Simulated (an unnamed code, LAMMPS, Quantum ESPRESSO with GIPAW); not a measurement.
# 29Si and 11B NMR of a model of amorphous boron-doped silica

Wanted: shifts and quadrupolar couplings for each kind of site, and the spectra that follow. The system is an amorphous boron-doped silica of 43 atoms, Si11B4O28.

## (1) Melt and quench

A glass has no crystal structure to start from, so one is made by melting and cooling.

11 SiO2 and 2 B2O3 are placed at random in a cube, melted at 3000 K and cooled at 100 K/ps under a pair potential with partial charges, then annealed from 600 K and put through a short minimisation. The parameters are a working set for making starting structures, not a validated force field for this composition.

Contents of glass.data:

```
glass

43 atoms
3 atom types

0 8.5704 xlo xhi
0 8.5704 ylo yhi
0 8.5704 zlo zhi

Masses

1 28.085 # Si
2 10.810 # B
3 15.999 # O

Atoms # charge

1 1 1.8900 4.5299 1.1872 2.4099
2 1 1.8900 7.7473 1.9974 4.4406
3 1 1.8900 1.1682 4.8558 0.5741
4 1 1.8900 5.3612 5.7853 0.2081
5 1 1.8900 0.0298 3.7335 6.2037
6 1 1.8900 1.5172 1.8616 2.2590
7 1 1.8900 0.2987 0.6068 7.3038
8 1 1.8900 2.5345 3.0185 0.3871
9 1 1.8900 1.4504 1.2326 3.9056
10 1 1.8900 6.6621 0.2769 6.6019
11 1 1.8900 5.9773 7.9444 1.9323
12 2 1.4175 4.3810 7.4580 5.5262
13 2 1.4175 7.0186 3.0848 0.4772
14 2 1.4175 7.4087 7.7298 4.1347
15 2 1.4175 0.3406 5.7548 3.9613
16 3 -0.9450 3.9703 1.0493 6.0185
17 3 -0.9450 2.5773 8.1491 3.6951
18 3 -0.9450 0.7317 3.7288 2.1325
19 3 -0.9450 3.9238 3.0256 2.5217
20 3 -0.9450 4.9625 6.2195 3.4959
21 3 -0.9450 6.4093 4.7797 4.1997
22 3 -0.9450 3.9232 4.9875 5.7406
23 3 -0.9450 2.1198 5.6682 3.5717
24 3 -0.9450 2.4616 0.3696 1.9286
[... 16 lines left out ...]
41 3 -0.9450 0.8346 3.1997 8.4101
42 3 -0.9450 8.2941 0.9237 2.8980
43 3 -0.9450 0.4860 7.5849 2.4165
```

Contents of in.glass:

```
units metal
atom_style charge
boundary p p p
read_data glass.data
pair_style hybrid/overlay coul/dsf 0.25 8.0 buck 7.0 pedone 4.0
pair_coeff * * coul/dsf
pair_coeff 1 1 pedone 0.0 1.0 1.0 20.0 # short-range wall
pair_coeff 1 2 buck 337.7 0.29 0.0 # Si-B
pair_coeff 1 2 pedone 0.0 1.0 1.0 20.0 # short-range wall
pair_coeff 1 3 buck 50306.1 0.161 46.2978 # Si-O
pair_coeff 1 3 pedone 0.0 1.0 1.0 0.3 # short-range wall
pair_coeff 2 2 buck 484.4 0.35 0.0 # B-B
pair_coeff 2 2 pedone 0.0 1.0 1.0 20.0 # short-range wall
pair_coeff 2 3 buck 206941.81 0.124 35.0018 # B-O
pair_coeff 2 3 pedone 0.0 1.0 1.0 0.3 # short-range wall
pair_coeff 3 3 buck 9022.79 0.265 85.0921 # O-O
pair_coeff 3 3 pedone 0.0 1.0 1.0 30.0 # short-range wall
neigh_modify every 1 delay 0 check yes one 4000
minimize 1e-6 1e-6 300 3000
reset_timestep 0
timestep 0.001
velocity all create 3000 5409 mom yes rot yes
thermo_style custom step temp pe press vol density
thermo 5000
fix 1 all nvt temp 3000 3000 0.1
run 20000
unfix 1
timestep 0.002
thermo 1125
dump 1 all custom 2700 quench.dump id type xs ys zs
dump_modify 1 sort id
fix 2 all nvt temp 3000 300 0.1
run 13500
unfix 2
undump 1
thermo 2500
fix 3 all nvt temp 600 300 0.1
run 15000
unfix 3

minimize 1e-10 1e-8 2000 20000
write_dump all custom final.dump id type xs ys zs modify sort id
```

The run is started by

```sh
$ lmp -in in.glass -log none -nocite
```

Numbers of over 12 decimals in the logs are rounded to 6 here.

Log:

```text
LAMMPS
  orthogonal box = (0 0 0) to (8.5704 8.5704 8.5704)
  43 atoms
   Step          Temp          E_pair         E_mol          TotEng         Press
         0   0             -165.0463       0             -165.0463       422995.32
       151   0             -510.41351      0             -510.41351     -66609.129
151 steps with 43 atoms
Minimization stats:
  Stopping criterion = energy tolerance
  Energy initial, next-to-last, final =
     -165.046295905394  -510.413176086053  -510.413510042216
   Step          Temp          PotEng         Press          Volume        Density
         0   3000          -510.41351     -38974.667      629.51093      2.1106468
      5000   2567.7043     -498.19256     -2705.8381      629.51093      2.1106468
     10000   3313.2211     -494.13136      26971.737      629.51093      2.1106468
     15000   2779.909      -493.99989     -46918.462      629.51093      2.1106468
     20000   2918.8041     -495.77488     -7449.8423      629.51093      2.1106468
20000 steps with 43 atoms
   Step          Temp          PotEng         Press          Volume        Density
     20000   2918.8041     -495.77488     -7449.8423      629.51093      2.1106468
     20250   3246.9363     -494.52887     -43893.852      629.51093      2.1106468
     21375   2504.0793     -497.74281     -65916.074      629.51093      2.1106468
     22500   2847.9226     -503.67791      7784.8584      629.51093      2.1106468
     23625   1934.3582     -501.31826      16166.409      629.51093      2.1106468
     24750   2062.1106     -503.73253      34896.548      629.51093      2.1106468
     25875   1630.9248     -507.63652     -22617.858      629.51093      2.1106468
     27000   1577.6807     -507.46825      55612.057      629.51093      2.1106468
     28125   1333.3992     -511.03599     -8543.3652      629.51093      2.1106468
     29250   974.97914     -510.65134     -47170.38       629.51093      2.1106468
     30375   1021.0146     -512.8661      -17611.573      629.51093      2.1106468
     31500   773.19263     -514.09716     -58600.521      629.51093      2.1106468
     32625   491.78554     -515.48186     -23577.241      629.51093      2.1106468
     33500   390.19246     -516.091       -35066.07       629.51093      2.1106468
13500 steps with 43 atoms
   Step          Temp          PotEng         Press          Volume        Density
     33500   390.19246     -516.091       -35066.07       629.51093      2.1106468
     35000   557.46096     -515.00694     -12658.984      629.51093      2.1106468
     37500   484.99225     -515.17313     -34051.45       629.51093      2.1106468
     40000   475.90708     -515.42199     -30652.188      629.51093      2.1106468
     42500   392.28212     -516.49        -30929.631      629.51093      2.1106468
     45000   373.94795     -515.86191     -19755.839      629.51093      2.1106468
     47500   316.73143     -516.32595     -13773.221      629.51093      2.1106468
     48500   259.22175     -516.26353     -12191.326      629.51093      2.1106468
15000 steps with 43 atoms
   Step          Temp          PotEng         Press          Volume        Density
     48500   259.22175     -516.26353     -12191.326      629.51093      2.1106468
     48546   259.22175     -518.14151     -22970.923      629.51093      2.1106468
46 steps with 43 atoms
Minimization stats:
  Stopping criterion = linesearch alpha is zero
  Energy initial, next-to-last, final =
     -516.263533337973   -518.14150569759   -518.14150569759
```

## (2) Relaxation by DFT

NMR parameters follow bond lengths and angles closely, so the start is relaxed by DFT first. Cell and atoms are free.

This step: DFT, PBE, plane waves, PAW, scalar-relativistic, relaxation; PAW set soft_1 (unnamed code).

Contents of input.yaml:

```yaml
crystal:
  lattice:
    - [8.5704, 0.0, 0.0]
    - [0.0, 8.5704, 0.0]
    - [0.0, 0.0, 8.5704]
  atoms:
    - { symbol: Si, position: [0.834272, 0.870745, 0.457265] }
    - { symbol: Si, position: [0.04785, 0.979529, 0.210752] }
    - { symbol: Si, position: [0.247297, 0.910834, 0.903704] }
    - { symbol: Si, position: [0.415475, 0.546266, 0.139799] }
    - { symbol: Si, position: [0.307763, 0.01417, 0.453293] }
    - { symbol: Si, position: [0.526748, 0.199023, 0.234577] }
    - { symbol: Si, position: [0.185878, 0.467, 0.863215] }
    - { symbol: Si, position: [0.586054, 0.733321, 0.902367] }
    - { symbol: Si, position: [0.701139, 0.194319, 0.574429] }
    - { symbol: Si, position: [0.681915, 0.079584, 0.904195] }
    - { symbol: Si, position: [0.483288, 0.714502, 0.448651] }
    - { symbol: B, position: [0.634799, 0.512963, 0.642981] }
    - { symbol: B, position: [0.973031, 0.220374, 0.99037] }
    - { symbol: B, position: [0.324367, 0.198386, 0.742872] }
    - { symbol: B, position: [0.054056, 0.736288, 0.68926] }
    - { symbol: O, position: [0.443695, 0.367436, 0.199379] }
    - { symbol: O, position: [0.724685, 0.378487, 0.628091] }
    - { symbol: O, position: [0.135319, 0.99802, 0.37934] }
    - { symbol: O, position: [0.408714, 0.062132, 0.297298] }
    - { symbol: O, position: [0.29693, 0.091811, 0.863749] }
    - { symbol: O, position: [0.818098, 0.043817, 0.541439] }
    - { symbol: O, position: [0.516736, 0.54821, 0.536104] }
    - { symbol: O, position: [0.272437, 0.546851, 0.013739] }
    - { symbol: O, position: [0.117438, 0.862004, 0.771894] }
    - { symbol: O, position: [0.570542, 0.613112, 0.049025] }
    - { symbol: O, position: [0.948736, 0.762317, 0.56765] }
    - { symbol: O, position: [0.692127, 0.889947, 0.916609] }
    - { symbol: O, position: [0.650912, 0.623545, 0.761047] }
    - { symbol: O, position: [0.399217, 0.667911, 0.284661] }
    - { symbol: O, position: [0.633259, 0.216201, 0.394128] }
    - { symbol: O, position: [0.003897, 0.148887, 0.133298] }
    - { symbol: O, position: [0.319159, 0.146059, 0.588789] }
    - { symbol: O, position: [0.370661, 0.84842, 0.524229] }
    - { symbol: O, position: [0.892084, 0.888306, 0.274146] }
    - { symbol: O, position: [0.604321, 0.144426, 0.067474] }
    - { symbol: O, position: [0.318597, 0.357515, 0.77756] }
    - { symbol: O, position: [0.856856, 0.154136, 0.89832] }
    - { symbol: O, position: [0.159977, 0.901995, 0.074945] }
    - { symbol: O, position: [0.408022, 0.807866, 0.88381] }
    - { symbol: O, position: [0.605235, 0.129512, 0.733859] }
    - { symbol: O, position: [0.05668, 0.347351, 0.935386] }
    - { symbol: O, position: [0.1044, 0.589859, 0.741697] }
    - { symbol: O, position: [0.657403, 0.795954, 0.445155] }
  symmetry: { detect: false }
kpoints:
  mp_grid: { grid: [2, 2, 2] }
scf:
  occupations: { method: fermi_dirac, width: 0.05 }
hamiltonian:
  xc: pbe
  pseudopotentials: { kind: paw, paw: { folder: soft_1 } }
output:
  forces: true
  stress: true
relax:
  f_tol: 0.04
  max_steps: 100
  escape_saddle: false
  cell: { stress_tol: 0.4, fix: [] }
```

The run is started by

```sh
$ dft run input.yaml --threads 5 --pin off --max-ram 12800MiB --backend cpu --events-out ev --progress --plain --runs-dir out
```

Log:

```text
Engine: dft, x86_64-unknown-linux-gnu
Pseudopotentials: kind: paw
Pseudopotential: Si, paw, valence charge 4, recommended cutoff 420 eV (normal), soft_1/Si.paw
Pseudopotential: B, paw, valence charge 3, recommended cutoff 420 eV (normal), soft_1/B.paw
Pseudopotential: O, paw, valence charge 6, recommended cutoff 420 eV (normal), soft_1/O.paw
Functional definition: PBE
  parameter kappa = 0.804
  parameter beta = 0.066725
  exchange = pbe_x(kappa = kappa, mu = beta*pi^2/3)
  correlation = pbe_c(beta = beta)
Crystal: 43 atoms, lattice volume = 629.511 Å³
Basis set: ecut = 420 eV, 12293 PW (Γ), exchange–correlation on 120×120×120 points (8 copies of the dense FFT grid, shifted against one another)
Bands: 155, of which v1, the nominal top of the filled ones, is band 112 counted from 1 (111 counted from 0)
Symmetry: 1 space group operations
k-points: 8
Non-local potential: Si, projectors of the file, l = 0: 2, l = 1: 2, l = 2: 1
Non-local potential: B, projectors of the file, l = 0: 2, l = 1: 2, l = 2: 1
Non-local potential: O, projectors of the file, l = 0: 2, l = 1: 2, l = 2: 1
PAW form: soft (Blöchl's): semilocal exchange-correlation on the pseudo side does not see the compensation charge
PAW one-centre angular grid: Si, 110 points (default); XC on 64 Gauss nodes
PAW one-centre angular grid: B, 110 points (default); XC on 64 Gauss nodes
PAW one-centre angular grid: O, 110 points (default); XC on 64 Gauss nodes
Initial density: superposition of atomic densities (chi_scale 0.1, normalization cell, long waves kept (reshape's long-wave potential 0.06 eV rms))
Initial wavefunctions: pseudopotential atomic-orbital guess
Functional: x = pbe(κ = 0.804, μ = 0.219515), c = pbe(β = 0.066725)
SCF iter   1: F=—  HF=-23569.982155 eV  |F-HF|=—  |Δ(HF+E_count)|=         —  Δρ=1.18e-1  dr2=8.06e1  ethr=3.10e-3  ⟨swp⟩=6.0  Hψ=5583  notcnv=0  defer=126
preconditioner: auto → Resta (q_TF=auto, 2.297 Å⁻¹)  ε∞=2.6  [insulator: Δε(μ)=6.686 eV  Ē_g=17.419 eV  σ=0.050 eV  W_gap=1.00  n_scr=122 (ndim 8)  ℏωp=22.2 eV  f_vac=0.163  D(μ)=0.00/eV (n_scr^D=0)  ε∞_Penn≈2.6]
SCF iter   2: F=—  HF=-23548.110089 eV  |F-HF|=—  |Δ(HF+E_count)|=    2.19e1  Δρ=4.13e-2  dr2=4.69e0  ethr=3.10e-3  ⟨swp⟩=3.6  Hψ=3077  notcnv=0  defer=280
SCF iter   3: F=—  HF=-23547.626055 eV  |F-HF|=—  |Δ(HF+E_count)|=   4.84e-1  Δρ=1.97e-2  dr2=1.49e0  ethr=2.09e-3  ⟨swp⟩=2.2  Hψ=1084  notcnv=0  defer=280
SCF iter   4: F=—  HF=-23547.613566 eV  |F-HF|=—  |Δ(HF+E_count)|=   1.25e-2  Δρ=2.59e-3  dr2=3.98e-2  ethr=6.65e-4  ⟨swp⟩=4.1  Hψ=1975  notcnv=0  defer=280
SCF iter   5: F=—  HF=-23547.620886 eV  |F-HF|=—  |Δ(HF+E_count)|=   7.32e-3  Δρ=1.36e-3  dr2=1.02e-2  ethr=1.78e-5  ⟨swp⟩=2.4  Hψ=2240  notcnv=0  defer=279
SCF iter   6: F=—  HF=-23547.623034 eV  |F-HF|=—  |Δ(HF+E_count)|=   2.15e-3  Δρ=4.19e-4  dr2=1.58e-3  ethr=4.56e-6  ⟨swp⟩=2.0  Hψ=1816  notcnv=0  defer=279
SCF iter   7: F=—  HF=-23547.623279 eV  |F-HF|=—  |Δ(HF+E_count)|=   2.45e-4  Δρ=1.26e-4  dr2=1.60e-4  ethr=7.06e-7  ⟨swp⟩=2.0  Hψ=1641  notcnv=0  defer=279
SCF iter   8: F=—  HF=-23547.623185 eV  |F-HF|=—  |Δ(HF+E_count)|=   9.40e-5  Δρ=1.09e-4  dr2=6.01e-5  ethr=7.14e-8  ⟨swp⟩=2.0  Hψ=1824  notcnv=0  defer=279
SCF iter   9: F=—  HF=-23547.622805 eV  |F-HF|=—  |Δ(HF+E_count)|=   3.79e-4  Δρ=2.14e-5  dr2=3.37e-6  ethr=2.68e-8  ⟨swp⟩=2.0  Hψ=1837  notcnv=0  defer=279
SCF iter  10: F=—  HF=-23547.622801 eV  |F-HF|=—  |Δ(HF+E_count)|=   4.69e-6  Δρ=6.79e-6  dr2=3.54e-7  ethr=1.50e-9  ⟨swp⟩=2.0  Hψ=1770  notcnv=0  defer=279
SCF iter  11: F=—  HF=-23547.622800 eV  |F-HF|=—  |Δ(HF+E_count)|=   3.86e-7  Δρ=5.74e-6  dr2=1.60e-7  ethr=4.46e-11  ⟨swp⟩=5.0  Hψ=4575  notcnv=0
SCF iter  12: F=-23547.622800 eV  HF=-23547.622800 eV  |F-HF|=1.46e-10  |Δ(HF+E_count)|=   5.95e-8  Δρ=1.22e-6  dr2=9.56e-9  ethr=4.46e-11  ⟨swp⟩=4.9  Hψ=3805  notcnv=0
[...]
E sigma→0 (E₀):  -23549.564897 eV
Fermi energy:    3.825296 eV
--- Per-component energies (eV) ---
  E_band       = -1326.264869
  E_kinetic    = 5478.132883
  E_local      = -17467.432069  (includes V_loc(G=0)·N_el)
  E_nonlocal   = 1739.293451
  E_hartree    = 6724.029923
  E_xc         = -2762.115462
  E_vxc        = -3244.714615  (∫ρ·V_xc dr)
  E_paw        = -10526.122700  (= ΣΔE_a)
  E_vpaw       = -1279.629177  (= ΣTr[D̂ρ^β])
  E_aug_tail   = 0.022978  (compensation charges beyond the density's cutoff)
  E_ewald      = -6735.373902
  E_smearing   = -0.000000  (= −TS)
  E_closure    = 0.000000  (closes the sum)
  Σ components = -23549.564897   (vs F -23549.564897, Δ=0.00e0)
--- Forces (eV/Å), atoms counted from 1 ---
  atom   1  Si    -0.00815459    -0.00469370     0.00577080
  atom   2  Si    -0.00443452    -0.00633198     0.00255139
  atom   3  Si     0.00165330     0.00138138    -0.00425853
  atom   4  Si     0.00484725     0.00066729    -0.00674613
  atom   5  Si    -0.00121491    -0.00229683     0.01021949
  atom   6  Si     0.00510183    -0.00259420    -0.00516254
  atom   7  Si    -0.00992232     0.00717976    -0.00063872
  atom   8  Si     0.00022206    -0.00052509    -0.00819185
  atom   9  Si     0.00321268    -0.00742909     0.00191638
  atom  10  Si     0.00774170     0.00091465    -0.00151722
  atom  11  Si     0.00739889     0.01114405     0.00700577
  atom  12  B      0.00059742     0.00276934    -0.00027254
  atom  13  B     -0.00250911     0.00817691    -0.00537304
  atom  14  B      0.00013254    -0.00687642     0.00023606
[...]
atom  39  O     -0.00016151     0.00061832     0.00136897
  atom  40  O     -0.00136454    -0.00101681     0.00059608
  atom  41  O      0.00338059     0.00033240     0.00016116
  atom  42  O     -0.00313658     0.00071952    -0.00032322
  atom  43  O     -0.00218028     0.00036361    -0.00095943
  max |Σ_I F_I| component: 1.55e-5 eV/Å
--- Stress (GPa, compression-positive) ---
        0.291848       0.131305      -0.055742
        0.131303      -0.090137      -0.049354
       -0.055741      -0.049360      -0.145845
  P = ⅓ Tr σ = 0.0186 GPa (0.186 kbar)
--- Relaxed structure (8 steps of the walk, 8 accepted, 1 SCFs on fresh bases) ---
  F+E_penalty+E_count = -23549.56489674 eV   max|allowed force component| = 1.114e-2 eV/Å   (the final SCF, on the basis selected at the relaxed cell)
  cell:  # Å, volume = 606.1014 Å³
    - [8.940059, 0.221988, -0.097754]
    - [0.221988, 8.318741, -0.097494]
    - [-0.097754, -0.097494, 8.157365]
  atoms:
    - { symbol: Si, position: [0.845991, 0.879564, 0.439162] }
    - { symbol: Si, position: [0.071923, 0.969177, 0.208552] }
    - { symbol: Si, position: [0.242549, 0.907032, 0.880325] }
    - { symbol: Si, position: [0.406477, 0.545183, 0.128314] }
    - { symbol: Si, position: [0.325168, 0.00721545, 0.444270] }
    - { symbol: Si, position: [0.516647, 0.204266, 0.249527] }
    - { symbol: Si, position: [0.136000, 0.468395, 0.889003] }
    - { symbol: Si, position: [0.574854, 0.730400, 0.897966] }
    - { symbol: Si, position: [0.707663, 0.192971, 0.590110] }
    - { symbol: Si, position: [0.699257, 0.070177, 0.936368] }
    - { symbol: Si, position: [0.525032, 0.727002, 0.423028] }
    - { symbol: B, position: [0.663171, 0.520923, 0.632906] }
    - { symbol: B, position: [0.975035, 0.215088, 1.024727] }
    - { symbol: B, position: [0.271076, 0.202813, 0.731550] }
    - { symbol: B, position: [0.037509, 0.736806, 0.689045] }
    - { symbol: O, position: [0.425243, 0.372370, 0.213790] }
    - { symbol: O, position: [0.748192, 0.378240, 0.645984] }
    - { symbol: O, position: [0.163939, 0.949164, 0.381242] }
    - { symbol: O, position: [0.400342, 0.063366, 0.274567] }
    - { symbol: O, position: [0.264967, 0.099760, 0.860641] }
    - { symbol: O, position: [0.839118, 0.057507, 0.535802] }
    - { symbol: O, position: [0.568635, 0.550206, 0.499898] }
    - { symbol: O, position: [0.246020, 0.549490, 0.027816] }
    - { symbol: O, position: [0.132778, 0.857397, 0.726258] }
    - { symbol: O, position: [0.551829, 0.577774, 0.016641] }
    - { symbol: O, position: [0.936749, 0.750954, 0.559086] }
    - { symbol: O, position: [0.679715, 0.877142, 0.957622] }
    - { symbol: O, position: [0.668113, 0.643647, 0.748522] }
    - { symbol: O, position: [0.413088, 0.689446, 0.267199] }
[...]
- { symbol: O, position: [0.403989, 0.808422, 0.870203] }
    - { symbol: O, position: [0.629561, 0.123427, 0.754790] }
    - { symbol: O, position: [0.00963674, 0.360112, 0.965260] }
    - { symbol: O, position: [0.040702, 0.601390, 0.781172] }
    - { symbol: O, position: [0.681210, 0.813126, 0.392214] }
[key lines of the parts left out:]
SCF converged after 5 iterations
Free energy (F): -23549.564897 eV
```

Wall time 90 s (5 threads); peak memory 2.6 GiB; 6.8 min of CPU time.

Step by step:

```csv
step,energy less that of the first step (eV),largest force component (eV/Å),pressure (GPa),volume (Å³)
1,0.0000,1.3242,-3.97,629.51
2,-0.9375,0.9321,-1.90,623.23
3,-1.5045,0.5763,0.48,610.44
4,-1.7799,0.3239,0.01,603.11
5,-1.8886,0.1472,-0.25,606.29
6,-1.9204,0.1011,0.00,605.64
7,-1.9206,0.0985,0.00,606.32
8,-1.9236,0.0109,0.00,606.10
9*,-1.9421,0.0111,0.02,606.10
```

Relaxation steps marked * repeat the geometry before them on a plane-wave basis chosen anew for their cell, so energy and pressure can jump there.

```csv
cell as run,before,after,change
a (Å),8.570,8.943,+4.4 %
b (Å),8.570,8.322,-2.9 %
c (Å),8.570,8.159,-4.8 %
α (°),90.00,91.37,+1.5 %
β (°),90.00,91.33,+1.5 %
γ (°),90.00,87.04,-3.3 %
volume (Å³/atom),14.64,14.10,-3.7 %
```

The atoms that moved most (Å, as changes of fractional coordinates times the final cell):

```csv
atom,dx,dy,dz,length
O36,-0.680,0.038,-0.133,0.694
O42,-0.571,0.078,0.327,0.662
O22,0.468,0.032,-0.301,0.557
O43,0.222,0.153,-0.436,0.513
O33,0.486,0.111,0.040,0.500
Si7,-0.448,-0.002,0.215,0.497
O41,-0.421,0.093,0.247,0.497
B14,-0.474,0.026,-0.088,0.483
```

[end of part 1 of 4]

[Banner, clock, file and message-heading lines were taken out of the pw.x and gipaw.x logs.]

[Logs are printed without paths, hosts, clocks, repeated set-up lines and the standing remarks that a program may print on its own settings, such as how far it seeks lower states.]

[Hosts, paths, dates, database ids (printed as entryN), source tags and the programs' standing remarks are cut or masked in the printed files.]

[Where a shifted k mesh is named, it is that of the shielding runs; field gradients and relaxations by the unnamed code can have run on the unshifted mesh.]

[This study's Quantum ESPRESSO runs used a patched development version (8.0dev).]
